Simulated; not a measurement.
## The puckered GeS bilayer (AB) under a gate

Wanted: Fermi level and gate voltage of the puckered GeS bilayer (AB) as it is charged.

Calculated with an electronic-structure code; plane-wave DFT, PBE-D3(BJ), built-in PAW.

## (1) Starting point

The cell holds 8 atoms: 4 Ge and 4 S. Its edges and angles: a = 4.470 Å, b = 3.670 Å, c = 46.780 Å, α = 90.0°, β = 90.0°, γ = 90.0°. Regions: layer 1: puckered GeS, 4 atoms (2 Ge and 2 S); layer 2: puckered GeS, 4 atoms (2 Ge and 2 S). Vacuum lies along c.

## (2) Relaxing the slab

The starting cell is a guess, so the in-plane lattice and the atoms are relaxed first, with the slab cut off from its images along the normal.

input.yaml reads:

```yaml
crystal:
  lattice:
    - [4.47, 0.0, 0.0]
    - [0.0, 3.67, 0.0]
    - [0.0, 0.0, 46.7799999985]
  atoms:
    - { symbol: Ge, position: [0.06, 0.0, 0.4157759727] }
    - { symbol: S, position: [0.44, 0.5, 0.4179136383] }
    - { symbol: S, position: [0.94, 0.0, 0.4657973493] }
    - { symbol: Ge, position: [0.56, 0.5, 0.467935015] }
    - { symbol: Ge, position: [0.06, 0.5, 0.532064985] }
    - { symbol: S, position: [0.44, 0.0, 0.5342026507] }
    - { symbol: S, position: [0.94, 0.5, 0.5820863617] }
    - { symbol: Ge, position: [0.56, 0.0, 0.5842240273] }
  periodic: [true, true, false]
kpoints:
  mp_grid: { grid: [8, 8, 1] }
hamiltonian:
  xc: pbe
  dispersion: d3bj
scf:
  occupations: { method: fermi_dirac, width: 0.05 }
  convergence: { dr2_threshold: 1.0e-09 }
relax:
  f_tol: 0.004
  max_steps: 90
  cell: {}
output:
  write_potential: true
  write_density: true
  volumetric_format: npy
```

Launch:

```bash
> dft run input.yaml --threads 4 --pin off --max-ram 16384MiB --backend cpu --events-out ev --progress --plain --runs-dir out
```

Numbers of over 12 decimals in the logs are rounded to 6 here.

The program printed:

```text
Warning: relax.cell: scf.convergence.dr2_threshold = 1e-9 eV is looser than the 2.50238978395e-10 eV advised for a relaxation that steers and ends on the stress (1e-10 eV for each atom of the cell: 8, times the square of relax.cell.stress_2d_tol = 0.05 N/m over 17.9 Å (the atoms' height at the walk's start and 5 Å past either face), 2.796e-2 GPa, over a crystal's default 0.05). What an SCF threshold leaves in a stress goes as its square root, and in the free energy as the threshold itself, and one threshold admits the most on a small cell: [figures from the program's tests cut] Set scf.convergence.dr2_threshold to 2.50238978395e-10 eV or tighter. [rest of the remark cut]
Engine: dft, x86_64-unknown-linux-gnu
Pseudopotentials: kind: paw
Pseudopotential: Ge, paw, valence charge 14, recommended cutoff 420 eV (normal), Ge.paw
Pseudopotential: S, paw, valence charge 6, recommended cutoff 420 eV (normal), S.paw
Functional definition: PBE
  parameter kappa = 0.804
  parameter beta = 0.066725
  exchange = pbe_x(kappa = kappa, mu = beta*pi^2/3)
  correlation = pbe_c(beta = beta)
Crystal: 8 atoms, lattice volume = 767.421 Å³
Basis set: ecut = 420 eV, 15055 PW (Γ), exchange–correlation on 60×50×640 points (8 copies of the dense FFT grid, shifted against one another)
Bands: 48, of which v1, the nominal top of the filled ones, is band 40 counted from 1 (39 counted from 0)
Symmetry: 4 space group operations
Space group: Pmc21 (ITA 26), of the structure as read, at distance tolerance 9.2e-5 Å
k-points: 25 of 64 (time reversal used)
Non-local potential: Ge, projectors of the file, l = 0: 2, l = 1: 2, l = 2: 3, l = 3: 1
Non-local potential: S, projectors of the file, l = 0: 2, l = 1: 2, l = 2: 2
PAW form: soft (Blöchl's): semilocal exchange-correlation on the pseudo side does not see the compensation charge
PAW one-centre angular grid: Ge, 590 points (default); XC on 64 Gauss nodes
PAW one-centre angular grid: S, 110 points (default); XC on 64 Gauss nodes
Initial density: superposition of atomic densities (neutral atoms: chi_scale 0, normalization atom), corrected by the library's trained network
Initial wavefunctions: pseudopotential atomic-orbital guess
Functional: x = pbe(κ = 0.804, μ = 0.219515), c = pbe(β = 0.066725)
SCF iter   1: F=—  HF=-20792.232144 eV  |F-HF|=—  |Δ(HF+E_count)|=         —  Δρ=1.04e-3  dr2=2.11e-2  ethr=1.77e-3  ⟨swp⟩=9.6  Hψ=5565  notcnv=0
preconditioner: auto → Resta (q_TF=auto, 1.872 Å⁻¹)  ε∞=2.0  [insulator: Δε(μ)=1.453 eV  Ē_g=8.624 eV  σ=0.050 eV  W_gap=1.00  n_scr=86 (ndim 8)  ℏωp=8.5 eV  f_vac=0.746  D(μ)=0.00/eV (n_scr^D=0)  ε∞_Penn≈2.0  vacuum switching on, ρ_ref=5.4e-3 e/Å³]
SCF iter   2: F=—  HF=-20792.228827 eV  |F-HF|=—  |Δ(HF+E_count)|=   3.32e-3  Δρ=6.04e-4  dr2=1.67e-2  ethr=2.64e-5  ⟨swp⟩=4.0  Hψ=3506  notcnv=0  defer=56
SCF iter   3: F=—  HF=-20792.227252 eV  |F-HF|=—  |Δ(HF+E_count)|=   1.57e-3  Δρ=3.60e-4  dr2=1.98e-3  ethr=2.09e-5  ⟨swp⟩=2.0  Hψ=1483  notcnv=0  defer=56
SCF iter   4: F=—  HF=-20792.227553 eV  |F-HF|=—  |Δ(HF+E_count)|=   3.01e-4  Δρ=1.45e-4  dr2=2.05e-4  ethr=2.48e-6  ⟨swp⟩=3.2  Hψ=2200  notcnv=0  defer=56
SCF iter   5: F=—  HF=-20792.227640 eV  |F-HF|=—  |Δ(HF+E_count)|=   8.72e-5  Δρ=4.48e-5  dr2=1.97e-5  ethr=2.57e-7  ⟨swp⟩=3.4  Hψ=2490  notcnv=0  defer=56
SCF iter   6: F=—  HF=-20792.227787 eV  |F-HF|=—  |Δ(HF+E_count)|=   1.47e-4  Δρ=1.16e-5  dr2=1.15e-6  ethr=2.46e-8  ⟨swp⟩=2.6  Hψ=1845  notcnv=0  defer=56
SCF iter   7: F=—  HF=-20792.227693 eV  |F-HF|=—  |Δ(HF+E_count)|=   9.44e-5  Δρ=4.13e-6  dr2=1.45e-7  ethr=1.43e-9  ⟨swp⟩=3.0  Hψ=2409  notcnv=0  defer=56
SCF iter   8: F=—  HF=-20792.227693 eV  |F-HF|=—  |Δ(HF+E_count)|=   1.19e-7  Δρ=1.04e-6  dr2=1.33e-8  ethr=1.82e-10  ⟨swp⟩=2.9  Hψ=2355  notcnv=0  defer=56
SCF iter   9: F=-20792.227693 eV  HF=-20792.227693 eV  |F-HF|=1.40e-9  |Δ(HF+E_count)|=   1.48e-8  Δρ=2.74e-7  dr2=7.95e-10  ethr=1.25e-12  ⟨swp⟩=8.2  Hψ=9407  notcnv=0
SCF 1 converged in 9 iterations: F = -20792.227693 eV  dr2 = 7.95e-10
  greatest PAW one-centre occupation: 0.998 electrons in one spin orbital (limit 2), on the Ge atom at site 4 (counted from 0), in its partial waves of l = 2
relax step   1: F+E_penalty+E_count = -20792.22769264 eV  Δ(F+E_penalty+E_count) = +0.000e0 eV  max|allowed force component| = 2.567e-1 eV/Å  Δτ_max = 0.0000 Å  P = -2.226 N/m  Ω = 767.421 Å³  fix = [c, alpha, beta]  reactions: c +0.000 N/m  (9 SCF iters, accepted)
Crystal: 8 atoms, lattice volume = 748.529 Å³
Basis set: ecut = 420 eV, 14703 PW (Γ), exchange–correlation on 60×50×640 points (8 copies of the dense FFT grid, shifted against one another)
Initial density: handed on by an earlier stage of this run
Initial wavefunctions: those handed on with the density
iter 1 solved again at ethr=1.35e-4 eV; its pass at ethr=3.10e-3 eV (dr2=1.08e-1 eV) is discarded
SCF iter   1: F=—  HF=-20792.278294 eV  |F-HF|=—  |Δ(HF+E_count)|=         —  Δρ=4.62e-3  dr2=1.09e-1  ethr=1.35e-4  ⟨swp⟩=2.1  Hψ=7261  notcnv=0
preconditioner: auto → Resta (q_TF=auto, 1.879 Å⁻¹)  ε∞=1.5  [insulator: Δε(μ)=1.395 eV  Ē_g=18.043 eV  σ=0.050 eV  W_gap=1.00  n_scr=86 (ndim 8)  ℏωp=12.1 eV  f_vac=0.753  D(μ)=0.00/eV (n_scr^D=0)  ε∞_Penn≈1.5  vacuum switching on, ρ_ref=2.4e-2 e/Å³]
SCF iter   2: F=—  HF=-20792.269247 eV  |F-HF|=—  |Δ(HF+E_count)|=   9.05e-3  Δρ=2.29e-3  dr2=4.16e-2  ethr=1.35e-4  ⟨swp⟩=3.0  Hψ=1778  notcnv=0
SCF iter   3: F=—  HF=-20792.280966 eV  |F-HF|=—  |Δ(HF+E_count)|=   1.17e-2  Δρ=1.65e-3  dr2=1.16e-1  ethr=5.20e-5  ⟨swp⟩=4.4  Hψ=2492  notcnv=0  recentre
SCF iter   4: F=—  HF=-20792.267758 eV  |F-HF|=—  |Δ(HF+E_count)|=   1.32e-2  Δρ=3.33e-4  dr2=9.87e-4  ethr=5.20e-5  ⟨swp⟩=3.2  Hψ=1822  notcnv=0  defer=13
SCF iter   5: F=—  HF=-20792.267773 eV  |F-HF|=—  |Δ(HF+E_count)|=   1.55e-5  Δρ=1.17e-4  dr2=7.72e-5  ethr=1.23e-6  ⟨swp⟩=3.3  Hψ=2468  notcnv=0  defer=9
SCF iter   6: F=—  HF=-20792.267859 eV  |F-HF|=—  |Δ(HF+E_count)|=   8.64e-5  Δρ=3.47e-5  dr2=6.89e-6  ethr=9.65e-8  ⟨swp⟩=3.9  Hψ=2681  notcnv=0  defer=9
SCF iter   7: F=—  HF=-20792.267765 eV  |F-HF|=—  |Δ(HF+E_count)|=   9.41e-5  Δρ=8.79e-6  dr2=4.35e-7  ethr=8.62e-9  ⟨swp⟩=3.2  Hψ=2137  notcnv=0  defer=9
SCF iter   8: F=—  HF=-20792.267766 eV  |F-HF|=—  |Δ(HF+E_count)|=   2.35e-7  Δρ=2.70e-6  dr2=5.81e-8  ethr=5.43e-10  ⟨swp⟩=3.2  Hψ=2393  notcnv=0  defer=9
SCF iter   9: F=—  HF=-20792.267766 eV  |F-HF|=—  |Δ(HF+E_count)|=   1.52e-8  Δρ=8.46e-7  dr2=3.56e-9  ethr=7.26e-11  ⟨swp⟩=2.9  Hψ=1947  notcnv=0  defer=9
[...]
relax step   6: F+E_penalty+E_count = -20792.31767648 eV  Δ(F+E_penalty+E_count) = -8.647e-4 eV  max|allowed force component| = 8.447e-2 eV/Å  Δτ_max = 0.0487 Å  P = -0.471 N/m  Ω = 744.732 Å³  energy of the carried Pulay correction = +5.897e-4 eV  fix = [c, alpha, beta]  reactions: c +0.000 N/m  (9 SCF iters, accepted)
[...]
relax step   7: F+E_penalty+E_count = -20792.31982601 eV  Δ(F+E_penalty+E_count) = -2.150e-3 eV  max|allowed force component| = 1.094e-2 eV/Å  Δτ_max = 0.0162 Å  P = +0.196 N/m  Ω = 740.646 Å³  energy of the carried Pulay correction = +6.979e-4 eV  fix = [c, alpha, beta]  reactions: c +0.000 N/m  (8 SCF iters, accepted)
[...]
relax step   8: F+E_penalty+E_count = -20792.32014844 eV  Δ(F+E_penalty+E_count) = -3.224e-4 eV  max|allowed force component| = 3.226e-3 eV/Å  Δτ_max = 0.0041 Å  P = +0.021 N/m  Ω = 742.033 Å³  energy of the carried Pulay correction = +6.611e-4 eV  fix = [c, alpha, beta]  reactions: c +0.000 N/m  (7 SCF iters, accepted)
Initial wavefunctions: pseudopotential atomic-orbital guess (no wavefunctions were taken with the density)
iter 1 solved again at ethr=3.31e-7 eV; its pass at ethr=3.10e-3 eV (dr2=2.65e-4 eV) is discarded
SCF iter   1: F=—  HF=-20792.314363 eV  |F-HF|=—  |Δ(HF+E_count)|=         —  Δρ=9.95e-5  dr2=1.78e-6  ethr=3.31e-7  ⟨swp⟩=5.1  Hψ=10066  notcnv=0
preconditioner: auto → Resta (q_TF=auto, 1.882 Å⁻¹)  ε∞=2.0  [insulator: Δε(μ)=1.424 eV  Ē_g=8.711 eV  σ=0.050 eV  W_gap=1.00  n_scr=84 (ndim 8)  ℏωp=8.6 eV  f_vac=0.747  D(μ)=0.00/eV (n_scr^D=0)  ε∞_Penn≈2.0  vacuum switching on, ρ_ref=5.5e-3 e/Å³]
SCF iter   2: F=—  HF=-20792.317586 eV  |F-HF|=—  |Δ(HF+E_count)|=   3.22e-3  Δρ=5.01e-5  dr2=5.53e-7  ethr=2.22e-9  ⟨swp⟩=3.9  Hψ=2870  notcnv=0
SCF iter   3: F=—  HF=-20792.319314 eV  |F-HF|=—  |Δ(HF+E_count)|=   1.73e-3  Δρ=9.57e-6  dr2=4.27e-7  ethr=6.91e-10  ⟨swp⟩=3.2  Hψ=2024  notcnv=0
SCF iter   4: F=—  HF=-20792.319433 eV  |F-HF|=—  |Δ(HF+E_count)|=   1.19e-4  Δρ=3.81e-6  dr2=1.35e-7  ethr=5.34e-10  ⟨swp⟩=2.8  Hψ=1548  notcnv=0
SCF iter   5: F=—  HF=-20792.319469 eV  |F-HF|=—  |Δ(HF+E_count)|=   3.55e-5  Δρ=8.69e-7  dr2=4.94e-9  ethr=1.68e-10  ⟨swp⟩=2.7  Hψ=1577  notcnv=0
SCF iter   6: F=-20792.319474 eV  HF=-20792.319473 eV  |F-HF|=3.25e-7  |Δ(HF+E_count)|=   4.43e-6  Δρ=1.97e-7  dr2=1.79e-10  ethr=1.25e-12  ⟨swp⟩=12.6  Hψ=9777  notcnv=0
WARN: dispersion: an atom stands within reach of a switch of its C6 between two reference coordination numbers of its element: through that C6 alone, e_disp changes by 0.025 eV or more while the distances to its neighbours run over a stretch of 0.05 Å that contains this geometry (sites counted from 0 in the run's list of atoms or, in a supercell that it derives, in that cell's: here a list of 8) — site 3 (Ge): coordination number 3.302 (about 3.11 to 3.49 with every neighbour 0.05 Å farther or nearer), switch near 3.408 between the references 2.919 (weight 0.69) and 3.897 (weight 0.30), e_disp changing by some 0.03 eV; [rest of the remark cut]
SCF 9 converged in 6 iterations: F = -20792.319474 eV  dr2 = 1.79e-10
relax step   9: F+E_penalty+E_count = -20792.31947378 eV  Δ(F+E_penalty+E_count) = +6.747e-4 eV  max|allowed force component| = 3.236e-3 eV/Å  Δτ_max = 0.0000 Å  P = +0.022 N/m  Ω = 742.033 Å³  fix = [c, alpha, beta]  reactions: c +0.000 N/m  stress off target by 3.98e-2 N/m on what of the cell is left free  SCF on the basis re-selected at this cell (its energy is not comparable with the rows above)  (6 SCF iters)
basis re-selected at this cell: Δ(F+E_penalty+E_count) = +6.747e-4 eV, ΔP = +0.001 N/m vs the last step (what re-selecting the basis moved, of the pressure what is left beyond the Pulay correction that the steps carried, after the strain that the cell walked since its last selection, with what the two solves' SCF thresholds leave and, on support functions, any second-order correction that the steps lacked; it is no m [...]
WARN: The input density's exchange-correlation potential varies sharply where the density is thin. Do not read a vacuum level from v_tot or v_xc, or from such a field of the output density. On a cell that repeats whose density bears no net charge and no dipole along the vacuum's axis use v_es (v_loc + v_h of the components); under efield.dipole_correction with no amplitude use v_es + v_field, which holds any external [...]
dispersion: the relaxed geometry stands within reach of a switch of an atom's C6, across which e_disp changes (each atom's share, over what another start of this relaxation can change, by strains that relax.cell.fix and crystal.periodic leave, which move a neighbour at the mean distance by 0.05 Å at the most, and each atom moved with its periodic images by 0.025 Å at the most, and none along a coordinate that relax.c [...]
SCF converged after 6 iterations
Free energy (F): -20792.319474 eV
Harris-Foulkes:  -20792.319473 eV  (|F-HF|=3.25e-7)
Internal energy: -20792.319474 eV  (E = F + TS)
E sigma→0 (E₀):  -20792.319474 eV
Entropy (-TS):   -0.000000 eV (-0.000 meV/atom)
Fermi energy:    -4.179368 eV
--- Per-component energies (eV) ---
  E_band       = -1582.812784
  E_kinetic    = 862.192023
  E_local      = -311728.212674  (includes V_loc(G=0)·N_el)
  E_nonlocal   = 1771.155007
  E_hartree    = 154675.222430
  E_xc         = -688.126196
  E_vxc        = -603.614150  (∫ρ·V_xc dr)
  E_paw        = -10460.790125  (= ΣΔE_a)
  E_vpaw       = -1234.781937  (= ΣTr[D̂ρ^β])
  E_aug_tail   = 0.001272  (compensation charges beyond the density's cutoff)
  E_ewald      = 144778.408736
  E_disp       = -2.169945  (pairwise vdW)
  E_smearing   = -0.000000  (= −TS)
  E_closure    = 0.000000  (closes the sum)
  Σ components = -20792.319474   (vs F -20792.319474, Δ=0.00e0)
--- Forces (eV/Å), atoms counted from 1 ---
  atom   1  Ge    -0.00248813     0.00000000    -0.00062847
  atom   2  S      0.00323551     0.00000000     0.00032119
  atom   3  S      0.00246774    -0.00000000     0.00132089
  atom   4  Ge    -0.00321513     0.00000000    -0.00102803
  atom   5  Ge    -0.00321513     0.00000000     0.00102803
  atom   6  S      0.00246774    -0.00000000    -0.00132089
  atom   7  S      0.00323551     0.00000000    -0.00032119
  atom   8  Ge    -0.00248813     0.00000000     0.00062847
  max |Σ_I F_I| component: 2.70e-8 eV/Å
--- 2D stress c σ (N/m, compression-positive) ---
        0.004856       0.000000       0.000000
        0.000000       0.039840       0.000000
        0.000000       0.000000       0.000000
  P = ½ c Tr σ = 0.0223 N/m
--- Band table (eV; the first three rows and the last of 25) ---
  k-point 0: bands = [... 36 lower, -6.5359, -6.4627, -5.2839, -4.9039, -3.4793, -2.2824, -2.0928, -2.0731, ... 4 higher]
  k-point 1: bands = [... 36 lower, -6.3934, -6.2092, -5.3009, -5.0120, -3.3679, -2.2241, -1.7118, -1.5850, ... 4 higher]
  k-point 2: bands = [... 36 lower, -6.0366, -5.9331, -5.4541, -5.4420, -3.0282, -2.8337, -2.6615, -1.9349, ... 4 higher]
  k-point 24: bands = [... 36 lower, -6.3580, -6.3580, -6.3309, -6.3309, -1.6265, -1.6265, -1.4790, -1.4790, ... 4 higher]
  the weakly bound empty levels are not read free of the cell's end (no_gap_told)
--- Relaxed structure (8 steps of the walk, 7 accepted, 1 SCFs on fresh bases) ---
  F+E_penalty+E_count = -20792.31947378 eV   max|allowed force component| = 3.236e-3 eV/Å   (the final SCF, on the basis selected at the relaxed cell)
  cell:  # Å, volume = 742.0328 Å³
    - [4.295041, 0.0, 0.0]
    - [0.0, 3.693139, 0.0]
    - [0.0, 0.0, 46.7799999985]
  atoms:
    - { symbol: Ge, position: [0.058411, 0, 0.414838] }
    - { symbol: S, position: [0.438297, 0.5, 0.419735] }
    - { symbol: S, position: [0.940936, 0, 0.465308] }
    - { symbol: Ge, position: [0.562357, 0.5, 0.470519] }
    - { symbol: Ge, position: [0.062357, 0.5, 0.529481] }
    - { symbol: S, position: [0.440936, 0, 0.534692] }
    - { symbol: S, position: [0.938297, 0.5, 0.580265] }
    - { symbol: Ge, position: [0.558411, 0, 0.585162] }
```

Run time: 81 s. Hardware: 4 threads of Intel Xeon Platinum 8559C (Emerald Rapids), shared host; peak memory 1.5 GiB.

The steps of the relaxation:

```csv
step,energy less that of the first step (eV),largest force component (eV/Å),volume (Å³)
1,0.0000,0.2567,767.42
2,-0.0401,0.1555,748.53
3,-0.0720,0.1296,750.27
4,-0.0697,0.1916,747.08
5,-0.0891,0.0458,746.28
6,-0.0900,0.0845,744.73
7,-0.0921,0.0109,740.65
8,-0.0925,0.0032,742.03
9*,-0.0918,0.0032,742.03
```

Relaxation steps marked * repeat the geometry before them on a plane-wave basis chosen anew for their cell, so energy and pressure can jump there. Relaxation step 4 was tried and not accepted.

Forces are held to the 4 operations that the run works with; a distortion that breaks them can't arise in this run.

```csv
cell as run,before,after,change
a (Å),4.470,4.295,-3.9 %
b (Å),3.670,3.693,+0.6 %
```

The atoms that moved most (Å, along periodic axes as changes of fractional coordinates times the final cell, across vacuum about the mean position):

```
atom      dx     dy      dz  length
 Ge4   0.010  0.000   0.121   0.121
 Ge5   0.010  0.000  -0.121   0.121
  S2  -0.007  0.000   0.085   0.086
  S7  -0.007  0.000  -0.085   0.086
 Ge1  -0.007  0.000  -0.044   0.044
 Ge8  -0.007  0.000   0.044   0.044
  S3   0.004  0.000  -0.023   0.023
  S6   0.004  0.000   0.023   0.023
```

The lattice constant a goes from 4.470 to 4.295 Å.

(Part 1 of 4 ends here.)

[Logs are printed without paths, hosts, clocks, repeated set-up lines and the standing remarks that a program may print on its own settings, such as how far it seeks lower states.]

[Hosts, paths, dates, database ids (printed as entryN), source tags and the programs' standing remarks are cut or masked in the printed files.]

[Maps of the electrostatic potential energy from the program leave out the sawtooth potential of an applied field or a dipole correction, so their vacuum need not be flat; planar profiles and work functions include it.]
